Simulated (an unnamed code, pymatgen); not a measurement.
# What does NaYMo₂ look like in a diffractometer?

```cif
data_sample
_cell_length_a 5.53833
_cell_length_b 5.53833
_cell_length_c 5.06826
_cell_angle_alpha 90.0000
_cell_angle_beta 90.0000
_cell_angle_gamma 90.0000
_space_group_name_H-M_alt 'P4/mbm'
_space_group_IT_number 127
loop_
_space_group_symop_operation_xyz
  'x,y,z'
  '-x,-y,-z'
  '-y,x,z'
  'y,-x,-z'
  '-x,-y,z'
  'x,y,-z'
  'y,-x,z'
  '-y,x,-z'
  'x+1/2,-y+1/2,-z'
  '-x+1/2,y+1/2,z'
  '-y+1/2,-x+1/2,-z'
  'y+1/2,x+1/2,z'
  '-x+1/2,y+1/2,-z'
  'x+1/2,-y+1/2,z'
  'y+1/2,x+1/2,-z'
  '-y+1/2,-x+1/2,z'
loop_
_atom_site_label
_atom_site_type_symbol
_atom_site_fract_x
_atom_site_fract_y
_atom_site_fract_z
_atom_site_occupancy
  Mo1 Mo 0.23448 0.26552 0.500000 1
  Y1 Y 0.000000 0.500000 0.000000 1
  Na1 Na 0.500000 0.500000 0.000000 1
```

A made-up structure: cell and coordinates come from a PBE relaxation of a made-up starting structure.

Predict the lines for neutrons of λ = 2.41 Å, 0° to 90° (lines of intensity 0.1 or more), with isotropic B of 0.37 Å² (Mo), 0.32 Å² (Y) and 0.47 Å² (Na).

```tsv
2θ (°)	d (Å)	I	hkl
27.508	5.0683	0.7	001
35.841	3.9162	3.6	110
45.766	3.0989	4.1	111
51.590	2.7692	0.3	200
56.785	2.5341	27.5	002
58.223	2.4768	1.1	210
59.454	2.4301	100.0	201
65.571	2.2253	1.9	211
68.996	2.1275	2.4	112
75.961	1.9581	34.5	220
80.266	1.8695	0.3	202
82.558	1.8265	0.2	221
85.733	1.7713	1.4	212
86.949	1.7514	1.4	310
```

The strongest lines are 201 at 59.45°, 220 at 75.96° and 002 at 56.78°. These are simulated lines (pymatgen; kinematic powder neutron diffraction, constant wavelength, bound coherent scattering lengths of natural elements, Lorentz factor 1/(sin² θ cos θ), nuclear scattering alone).

Intensity goes as |F|² × multiplicity × Lorentz factor, with F = Σ b exp(−B s²) × Σ exp 2πi(hx + ky + lz) over the elements, s = sin θ/λ (b in fm):

| hkl | s (Å⁻¹) | Mo: b·T × phase sum | Y: b·T × phase sum | Na: b·T × phase sum | abs F | m | L | I |
| --- | --- | --- | --- | --- | --- | --- | --- | --- |
| 201 | 0.206 | 6.61 × (3.92) | 7.65 × (2.00) | 3.56 × (2.00) | 48.3 | 8 | 4.7 | 100.0 |
| 200 | 0.181 | 6.63 × (-3.92) | 7.67 × (2.00) | 3.57 × (2.00) | 3.5 | 4 | 5.9 | 0.3 |
| 112 | 0.235 | 6.58 × (-0.04) | 7.61 × (-2.00) | 3.54 × (2.00) | 8.4 | 8 | 3.8 | 2.4 |

For 201, |F| is 99 % of what all atoms in phase would give; for 200 it is 7 %.

Wall times of the underlying runs (NaYMo2), all on 4 threads of Intel Xeon Platinum 8559C (Emerald Rapids), shared host:

| program | run | level | atoms | k-mesh | cutoff | wall time |
| --- | --- | --- | --- | --- | --- | --- |
| pymatgen | neutron powder pattern | – | – | – | – | 1.1 s |
| unnamed code | cell relaxation | PBE | 8 | 4×4×6 | 420 eV | 51 s |

[Logs are printed without paths, hosts, clocks, repeated set-up lines and the standing remarks that a program may print on its own settings, such as how far it seeks lower states.]

[A formula made up here can match a known compound.]
